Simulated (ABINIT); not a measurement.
# Calculated records

```xyz
5
Lattice="4.895 0.000 0.000 0.000 4.895 0.000 0.000 0.000 4.895" Properties=species:S:1:pos:R:3 pbc="T T T" subject="YAlSe3 (Pm-3m): zone-centre phonons" method="DFT PBE, scalar-relativistic, plane waves, JTH PAW pseudopotentials" program="ABINIT 10.8.3" settings_of_one_run="cutoff 24 Ha, 6×6×6 k-mesh, ecutsm 3 Ha, nonlocal form spherical harmonics, Gaussian occupations, smearing width 0.01 Ha, q point (0, 0, 0), tolvrs 1.00e-10" notes="The structure was built from a prototype and need not be the compound’s stable phase. In a metal the frequencies hang on the k mesh and the smearing, most of all near Kohn anomalies." space_group_after_relaxation="Pm-3m" volume_per_atom="23.5 Å³" highest_optical_zone_centre_mode_no_lo_to_term="322.0 cm⁻¹" lowest_optical_zone_centre_mode="-125.5 cm⁻¹" imaginary_optical_modes_at_the_zone_centre_no_q_mesh_in_this_session="yes"
Y     0.000    0.000    0.000
Al    2.448    2.448    2.448
Se    2.448    2.448    0.000
Se    2.448    0.000    2.448
Se    0.000    2.448    2.448
```

Wall times in the study that this comes from, which may hold more runs than are used here (ABINIT, PBE, YAlSe3, 5 atoms), on shared hosts:

| run | k-mesh | cutoff | hardware | runs | wall time |
| --- | --- | --- | --- | --- | --- |
| single point | 4×4×4 | 24 Ha | 4 MPI ranks of Arm Neoverse V1 | 1 | 20 s |
| relax cell and atoms | 4×4×4 | 19.2 Ha | 4 MPI ranks of Arm Neoverse V1 | 1 | 54 s |
| relax cell and atoms | 6×6×6 | 24 Ha | 4 MPI ranks of Arm Neoverse V1 | 1 | 1.7 min |
| single point | 6×6×6 | 24 Ha | 4 MPI ranks of Arm Neoverse V1 | 1 | 44 s |
| zone-centre linear response | 6×6×6 | 24 Ha | 4 MPI ranks of Arm Neoverse V1 | 1 | 7.1 min |
| zone-centre analysis | 6×6×6 | 24 Ha | 1 thread of Arm Neoverse V1 | 2 | 0.52 s each |

Each time is that of one step. Some steps read the files of earlier runs, which need not all be listed here.

[Host names and launcher messages were left out of these logs when they were recorded.]

[Logs are printed without paths, hosts, clocks, repeated set-up lines and the standing remarks that a program may print on its own settings, such as how far it seeks lower states.]

[Hosts, paths, dates, database ids (printed as entryN), source tags and the programs' standing remarks are cut or masked in the printed files.]
